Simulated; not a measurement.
**Vibrations at V_B-H2 in BP (F-43m)**

Aim: the vibrational modes that V_B-H2 brings to BP (F-43m) at charge −1. Model: a cell of 64 host atoms with 1 B taken out and 2 H put in, relaxed beforehand.

Program: an electronic-structure code. Level of theory: plane-wave PAW DFT, LDA; finite-displacement force constants among the atoms nearest to a defect, the others at rest. Results are calculated unless marked as measured.

### Step 1. The structure

The cell holds 65 atoms: 31 B, 32 P and 2 H. Cell: a = 8.981 Å, b = 8.981 Å, c = 8.981 Å, α = 90.0°, β = 90.0°, γ = 90.0°. It derives from BP (space group F-43m). Nearest the centre at fractional (0.500, 0.500, 0.500): H65 at 0.82 Å, H64 at 0.82 Å, P46 at 1.95 Å, P53 at 2.08 Å, P8 at 2.08 Å, P31 at 2.09 Å, B42 at 3.16 Å, B19 at 3.17 Å. The cell carries charge −1.

The cell's shortest repeat is 9.0 Å.

### Step 2. Vibrational modes, charge −1

Forces under small displacements give the force constants. A mode that lives on the defect needs only the atoms around it, at up to six displacements each.

The 6 atoms nearest to the defect's starting centre are displaced in turn, the others stay at rest.

phon.qm1/input.yaml reads:

```yaml
crystal:
  lattice:
    - [8.98063008, 0.0, 0.0]
    - [0.0, 0.0, -8.98063008]
    - [0.0, 8.98063008, 0.0]
  atoms:
    - { symbol: B, position: [-0.00041737994, 0.00147035532, -0.00099663299] }
    - { symbol: B, position: [-0.00088514926, 0.2521559691, 0.24880296404] }
    - { symbol: B, position: [0.24970187352, -0.00018880643, 0.24910893819] }
    - { symbol: B, position: [0.24978673868, 0.25108123552, -0.0001317825] }
    - { symbol: P, position: [0.12360057805, 0.1253950151, 0.37315730892] }
    - { symbol: P, position: [0.1249839374, 0.37741400224, 0.12413429333] }
    - { symbol: P, position: [0.37502885493, 0.12348595052, 0.12194543829] }
    - { symbol: P, position: [0.36784004074, 0.36346612752, 0.36698632322] }
    - { symbol: B, position: [0.00112318492, 0.00105532258, 0.49838279122] }
    - { symbol: B, position: [-0.00149517748, 0.25163840079, 0.74886334419] }
    - { symbol: B, position: [0.24975214724, 0.00065015119, 0.74941899175] }
    - { symbol: B, position: [0.24659248342, 0.24778358369, 0.49981777693] }
    - { symbol: P, position: [0.12449992182, 0.12697228509, 0.87354449585] }
    - { symbol: P, position: [0.12405749877, 0.37631820723, 0.62411569348] }
    - { symbol: P, position: [0.37507222101, 0.12565114553, 0.6241828327] }
    - { symbol: P, position: [0.37511507162, 0.37629597578, 0.87483689333] }
    - { symbol: B, position: [0.00117121395, 0.50205684541, -0.00063172085] }
    - { symbol: B, position: [-0.000568451, 0.75055618046, 0.24994563505] }
    - { symbol: B, position: [0.25037718067, 0.50058557123, 0.24967108517] }
    - { symbol: B, position: [0.24967359595, 0.75135156629, 0.00067955377] }
    - { symbol: P, position: [0.1258975756, 0.62562786458, 0.37488098884] }
    - { symbol: P, position: [0.12384176572, 0.87570777303, 0.12477767435] }
    - { symbol: P, position: [0.37543198378, 0.62667026261, 0.12566615689] }
    - { symbol: P, position: [0.37543342035, 0.87484085378, 0.37383010493] }
    - { symbol: B, position: [-0.00087685045, 0.50120206741, 0.49927330691] }
    - { symbol: B, position: [-0.00091262115, 0.75167348028, 0.7483258558] }
    - { symbol: B, position: [0.24668268635, 0.50060227572, 0.75261364137] }
    - { symbol: B, position: [0.25025661534, 0.75094244751, 0.49990460865] }
    - { symbol: P, position: [0.12363055852, 0.62729549405, 0.87503306439] }
    - { symbol: P, position: [0.12488609725, 0.87642982474, 0.62309530171] }
    - { symbol: P, position: [0.36765983041, 0.63378759448, 0.63704428757] }
    - { symbol: P, position: [0.37496540515, 0.8785819956, 0.87705364578] }
    - { symbol: B, position: [0.50074993586, 0.00286229223, -0.00238157864] }
    - { symbol: B, position: [0.49861026415, 0.24664016344, 0.2455440575] }
    - { symbol: B, position: [0.74993216642, 0.00038819355, 0.24939332844] }
    - { symbol: B, position: [0.74949622077, 0.2518589571, -0.00045598442] }
    - { symbol: P, position: [0.62463038295, 0.1257470239, 0.37420986934] }
    - { symbol: P, position: [0.62432901565, 0.37593978039, 0.12509088418] }
    - { symbol: P, position: [0.87424261591, 0.12632683901, 0.12430263761] }
    - { symbol: P, position: [0.87345746252, 0.37605332531, 0.37436567833] }
    - { symbol: B, position: [0.49966879951, 0.00054614416, 0.49909862077] }
    - { symbol: B, position: [0.50018317338, 0.25175836141, 0.74872501975] }
    - { symbol: B, position: [0.74950801396, 0.00091835286, 0.74860407568] }
    - { symbol: B, position: [0.75055038522, 0.24991640003, 0.50059001352] }
    - { symbol: P, position: [0.62480410605, 0.12762988271, 0.87283023656] }
    - { symbol: P, position: [0.62670949595, 0.37521288432, 0.6251507825] }
    - { symbol: P, position: [0.87544738549, 0.12500051952, 0.62314579583] }
    - { symbol: P, position: [0.87538649281, 0.3773364404, 0.87543324861] }
    - { symbol: B, position: [0.49967607601, 0.50138384869, -3.781551e-05] }
    - { symbol: B, position: [0.50176151221, 0.75367897052, 0.24680651956] }
    - { symbol: B, position: [0.75075764838, 0.50194776925, 0.24788976897] }
    - { symbol: B, position: [0.74991415306, 0.75104559559, 8.138763e-05] }
    - { symbol: P, position: [0.63181813129, 0.63443413738, 0.36591658809] }
    - { symbol: P, position: [0.62359363404, 0.87782628985, 0.1226493886] }
    - { symbol: P, position: [0.87548607572, 0.62443443944, 0.12410956602] }
    - { symbol: P, position: [0.8754083829, 0.87632169815, 0.37604635796] }
    - { symbol: B, position: [0.49856882018, 0.75501487252, 0.75389062702] }
    - { symbol: B, position: [0.75049577214, 0.49990469411, 0.75047604809] }
    - { symbol: B, position: [0.75064955876, 0.75250413772, 0.49847072413] }
    - { symbol: P, position: [0.62458305874, 0.62624935417, 0.8747000531] }
    - { symbol: P, position: [0.62428820305, 0.87540832441, 0.62451772813] }
    - { symbol: P, position: [0.87344521141, 0.62610358125, 0.62439864137] }
    - { symbol: P, position: [0.87421915458, 0.87615678869, 0.87416823267] }
    - { symbol: H, position: [0.48137369075, 0.41630895782, 0.46900425603] }
    - { symbol: H, position: [0.48076253031, 0.53304810071, 0.58261289004] }
  host:
    repeats: [2, 2, 2]
    atoms:
      - { symbol: B, position: [0.0, 0.0, 0.0] }
      - { symbol: B, position: [0.0, 0.5, 0.5] }
      # ... 6 more atoms of the perfect host
total_charge: -1
basis:
  ecutwfc: 420
  xc_grid: 2
hamiltonian:
  xc: lda
kpoints:
  mp_grid: { grid: [1, 1, 1] }
scf:
  occupations: { method: fermi_dirac, width: 0.01 }
  max_iter: 60
output: {}
checkpoint:
  read: "../qm1.relax_smeared.run"
  write: "../phon.qm1.run"
  compress: false
  write_wavefunctions: false
  write_every: 100000
phonons:
  supercell: [1, 1, 1]
  displaced_sites: [7, 30, 45, 52, 63, 64]
```

Launch:

```console
dft run input.yaml --threads 4 --pin off --max-ram 7536MiB --backend cpu --events-out ev --progress --plain --runs-dir out
```

Numbers of over 12 decimals in the logs are rounded to 6 here.

The log of the run:

```text
[... repeated set-up lines and file paths are left out, and long positions are rounded to six places ...]
Engine: dft, aarch64-unknown-linux-gnu
Pseudopotentials: kind: paw
Pseudopotential: B, paw, valence charge 3, recommended cutoff 420 eV (normal), B.paw
Pseudopotential: P, paw, valence charge 5, recommended cutoff 420 eV (normal), P.paw
Pseudopotential: H, paw, valence charge 1, recommended cutoff 420 eV (normal), H.paw
Functional definition: SPW92
  exchange = slater_x
  correlation = pw_c
Crystal: 65 atoms, lattice volume = 724.303 Å³
Basis set: ecut = 420 eV, 14147 PW (Γ), exchange–correlation on 128×128×128 points (8 copies of the dense FFT grid, shifted against one another)
Bands: 193, of which v1, the nominal top of the filled ones, is band 128 counted from 1 (127 counted from 0)
Symmetry: 1 space group operations
k-points: 1
Non-local potential: B, projectors of the file, l = 0: 2, l = 1: 2, l = 2: 1
Non-local potential: P, projectors of the file, l = 0: 2, l = 1: 2, l = 2: 2
Non-local potential: H, projectors of the file, l = 0: 2, l = 1: 1
PAW form: soft (Blöchl's): semilocal exchange-correlation on the pseudo side does not see the compensation charge
PAW frozen core: B, regenerated for the run's functional, and the local potential with it (the file was generated under x = pbe(κ = 0.804, μ = 0.219515), c = pbe(β = 0.066725))
PAW frozen core: P, regenerated for the run's functional, and the local potential with it (the file was generated under x = pbe(κ = 0.804, μ = 0.219515), c = pbe(β = 0.066725))
PAW one-centre angular grid: B, 110 points (default); XC on 64 Gauss nodes
PAW one-centre angular grid: P, 110 points (default); XC on 64 Gauss nodes
PAW one-centre angular grid: H, 110 points (default); XC on 64 Gauss nodes
Initial density: read from a saved state, or passed on in memory by an earlier SCF of this step, an earlier step, the calling program or the single point that the run made first
Initial wavefunctions: those read from a saved state, or passed on in memory by an earlier step or the calling program
Functional: x = slater, c = lda
iter 1 solved again at ethr=4.86e-12 eV; its pass at ethr=3.10e-3 eV (dr2=1.24e-8 eV) is discarded
SCF iter   1: F=—  HF=-27913.855032 eV  |F-HF|=—  |Δ(HF+E_count)|=         —  Δρ=1.15e-6  dr2=1.24e-8  ethr=4.86e-12  ⟨swp⟩=4.0  Hψ=549  notcnv=0
preconditioner: auto → Resta (q_TF=auto, 2.294 Å⁻¹)  ε∞=5.1  [insulator: Δε(μ)=0.654 eV  Ē_g=10.852 eV  σ=0.010 eV  W_gap=1.00  n_scr=146 (ndim 8)  ℏωp=22.1 eV  f_vac=0.000  D(μ)=0.00/eV (n_scr^D=0)  ε∞_Penn≈5.1]
SCF iter   2: F=—  HF=-27913.855032 eV  |F-HF|=—  |Δ(HF+E_count)|=   1.05e-9  Δρ=6.32e-7  dr2=2.61e-9  ethr=4.84e-12  ⟨swp⟩=2.0  Hψ=198  notcnv=0
SCF iter   3: F=—  HF=-27913.855032 eV  |F-HF|=—  |Δ(HF+E_count)|=  1.24e-10  Δρ=1.73e-7  dr2=2.64e-10  ethr=1.02e-12  ⟨swp⟩=2.0  Hψ=194  notcnv=0
SCF iter   4: F=-27913.855032 eV  HF=-27913.855032 eV  |F-HF|=3.64e-12  |Δ(HF+E_count)|=  1.46e-11  Δρ=2.74e-8  dr2=8.99e-12  ethr=1.00e-12  ⟨swp⟩=5.0  Hψ=555  notcnv=0
SCF 1 converged in 4 iterations: F = -27913.855032 eV  dr2 = 8.99e-12
[...]
SCF 2 converged in 7 iterations: F = -27913.854965 eV  dr2 = 3.31e-12
[...]
SCF 3 converged in 4 iterations: F = -27913.854930 eV  dr2 = 3.09e-13
[...]
SCF 4 converged in 7 iterations: F = -27913.854963 eV  dr2 = 1.57e-12
[...]
SCF 5 converged in 4 iterations: F = -27913.854966 eV  dr2 = 2.72e-13
[...]
SCF 6 converged in 7 iterations: F = -27913.854963 eV  dr2 = 2.73e-12
[...]
SCF 7 converged in 3 iterations: F = -27913.854935 eV  dr2 = 5.00e-12
[...]
SCF 8 converged in 7 iterations: F = -27913.854965 eV  dr2 = 3.62e-12
[...]
SCF 9 converged in 4 iterations: F = -27913.854931 eV  dr2 = 2.90e-13
[...]
SCF 10 converged in 7 iterations: F = -27913.854965 eV  dr2 = 2.90e-12
[...]
SCF 11 converged in 3 iterations: F = -27913.854934 eV  dr2 = 5.27e-12
[...]
SCF 12 converged in 7 iterations: F = -27913.854961 eV  dr2 = 1.52e-12
[...]
SCF 13 converged in 4 iterations: F = -27913.854969 eV  dr2 = 2.54e-13
[...]
SCF 14 converged in 7 iterations: F = -27913.855006 eV  dr2 = 1.23e-12
[...]
SCF 33 converged in 4 iterations: F = -27913.854993 eV  dr2 = 4.79e-13
[...]
SCF 34 converged in 7 iterations: F = -27913.854974 eV  dr2 = 2.73e-12
[...]
SCF 35 converged in 4 iterations: F = -27913.854984 eV  dr2 = 3.03e-13
[...]
SCF 36 converged in 7 iterations: F = -27913.854968 eV  dr2 = 2.93e-12
[...]
SCF 37 converged in 4 iterations: F = -27913.854989 eV  dr2 = 3.06e-13
SCF converged after 4 iterations
Free energy (F): -27913.855032 eV
Harris-Foulkes:  -27913.855032 eV  (|F-HF|=3.64e-12)
Internal energy: -27913.855032 eV  (E = F + TS)
E sigma→0 (E₀):  -27913.855032 eV
Fermi energy:    10.305800 eV
--- Per-component energies (eV) ---
  E_band       = 742.315979
  E_kinetic    = 3986.962938
  E_local      = -2243.534668  (includes V_loc(G=0)·N_el)
  E_nonlocal   = 1500.109347
  E_hartree    = 556.672060
  E_xc         = -3040.483879
  E_vxc        = -3245.895510  (∫ρ·V_xc dr)
  E_paw        = -19539.150711  (= ΣΔE_a)
  E_vpaw       = -368.667919  (= ΣTr[D̂ρ^β])
  E_aug_tail   = -0.002326  (compensation charges beyond the density's cutoff)
  E_ewald      = -9139.603904
  E_core_change = 5.176111  (= ΣΔE_core)
  E_smearing   = -0.000000  (= −TS)
  E_closure    = 0.000000  (closes the sum)
  E_deformation_potential = -16.663039  (in the stress; not in F)
  Σ components = -27913.855032   (vs F -27913.855032, Δ=0.00e0)
--- Forces (eV/Å), atoms counted from 1 ---
  atom   1  B      0.00113631    -0.00017771     0.00007402
  atom   2  B     -0.00025733    -0.00078086     0.00058815
  [... 5 atoms left out ...]
  atom   8  P      0.00686554     0.00606918    -0.00159403
  [... 10 atoms left out ...]
  atom  19  B     -0.00134373    -0.00112170    -0.00030829
  [... 8 atoms left out ...]
  atom  28  B      0.00039164    -0.00084989    -0.00056236
  [... 2 atoms left out ...]
  atom  31  P      0.00713136    -0.00046074     0.00543750
  [... 10 atoms left out ...]
  atom  42  B      0.00658105     0.00693172     0.00642792
  [... 1 atom left out ...]
  atom  44  B      0.00169227     0.00036085     0.00140716
  [... 1 atom left out ...]
  atom  46  P     -0.00489604    -0.00322368    -0.00153311
  [... 6 atoms left out ...]
  atom  53  P     -0.00461647    -0.00208205    -0.00415047
  [... 10 atoms left out ...]
  atom  64  H     -0.00201606    -0.00227262     0.00321681
  atom  65  H     -0.00160999     0.00377227    -0.00089112
  max |Σ_I F_I| component: 1.09e-6 eV/Å
--- Band table (eV) ---
  k-point 0: bands = ["-6.2812", "-4.8460", "-4.8012", "-4.7942", [... 185 left out ...] "16.0510", "16.0924", "16.1196", "16.1420"]
--- Phonons: 36 displaced members + reference (amplitude 0.0025 Å, Σ member SCF iterations 185) ---
  symmetry images taken by strict's conditions (phonons.symmetry_images: auto; settled by no image being taken that strict refuses)
  force constants formed among 6 of 65 sites (P 7, P 30, P 45, P 52, H 63, H 64); the other 59 at rest. The modes move the named sites alone.
  the frequencies, the zero-point energy and the sums are of the block with the acoustic sum rule laid on its rows. Row sums over every site: 1.3e-4 eV/Å² at the most
  transpose residual: 8.1e-5 eV/Å²
  largest component of a force at the reference: 7.1e-3 eV/Å on a named site, 8.3e-3 eV/Å on a site at rest
  frequencies among the named sites at Γ of the cell (cm⁻¹): 198.93 223.01 281.65 352.70 370.23 417.09 423.59 430.58 435.62 441.91 446.47 450.05 537.95 749.70 804.71 966.74 1865.99 2092.03
  unstable modes among the named sites: 0
  frequencies as built, with no sum rule (cm⁻¹): 198.90 223.01 281.65 352.70 370.22 417.09 423.59 430.58 435.62 441.91 446.47 450.05 537.95 749.69 804.71 966.74 1865.99 2092.02
  zero-point energy: 0.712225 eV/cell   skipped modes (ω ≤ 0): 0
  not written: the harmonic force-constant file, the file of eigenvectors (these modes' are written with the force constants), the density of states and the dispersion, which are of every site
```

Elapsed: 82 s, on 4 threads of Arm Neoverse V1, shared host; peak memory 0.73 GiB.

Reading the cycles: dr2 is the Hartree energy of the density residual (eV), the measure of convergence; HF is the Harris–Foulkes estimate of the energy, which meets the free energy F at convergence.

Frequencies (cm⁻¹): 199, 223, 282, 353, 370, 417, 424, 431, 436, 442, 446, 450, 538, 750, 805, 967, 1866, 2092.

The highest modes, neighbours within 0.3 cm⁻¹ together, with the atoms that hold the largest share of the mass-weighted motion:

```tsv
mode (cm⁻¹)	modes	mostly on	share
2092	1	2 H atoms	0.97
1866	1	2 H atoms	0.96
967	1	2 H atoms	0.96
805	1	2 H atoms	0.96
750	1	2 H atoms	0.93
538	1	3 P atoms	0.63
450	1	3 P atoms	0.96
446	1	3 P atoms	0.94
442	1	3 P atoms	0.97
436	1	P53	0.94
431	1	3 P atoms	0.97
424	1	3 P atoms	0.99
```

Displacements in the mode at 2092 cm⁻¹, the longest set to 1:

```tsv
atom	x	y	z
H65	0.58	-0.54	0.61
H64	0.47	0.51	-0.45
P31	-0.02	0.01	-0.02
P8	-0.02	-0.01	0.01
```

### Step 3. Results

| Item | Value |
| --- | --- |
| atoms displaced | 6 |
| highest modes | 2092, 1866, 967, 805 cm⁻¹ |
| highest mode lies on | 2 H atoms, share 0.97 |

In words: The highest mode among the displaced atoms lies at 2092 cm⁻¹, with a share of 0.97 on 2 H atoms. More than 3 % above the host's highest zone-centre mode (835 cm⁻¹, from a linear-response run of the host's unit cell, which may be at another functional or a lower cutoff, so it is good to some per cent) lie 2092 cm⁻¹ (2 H atoms), 1866 cm⁻¹ (2 H atoms), 967 cm⁻¹ (2 H atoms). A mode above the host's spectrum can't spread into the crystal, and holding atoms can only lower the highest mode, so that one is local unless the host has higher modes off the zone centre. In the relaxed cell the nearest neighbours of H65 are P31 at 1.45 Å, H64 at 1.46 Å and P46 at 1.97 Å. The highest mode is shared by several hydrogen atoms, so no shift for one replaced atom is given for it. Limits: harmonic modes at zero temperature, the far atoms held, one cell of 65 atoms sampled at the zone centre, and LDA's own bond lengths, which move frequencies by a few per cent.

[Logs are printed without paths, hosts, clocks, repeated set-up lines and the standing remarks that a program may print on its own settings, such as how far it seeks lower states.]

[Hosts, paths, dates, database ids (printed as entryN), source tags and the programs' standing remarks are cut or masked in the printed files.]

[For some hosts the program warned that the k-mesh of the response run may be too coarse for force constants and the static dielectric constant; such warnings are not shown here.]
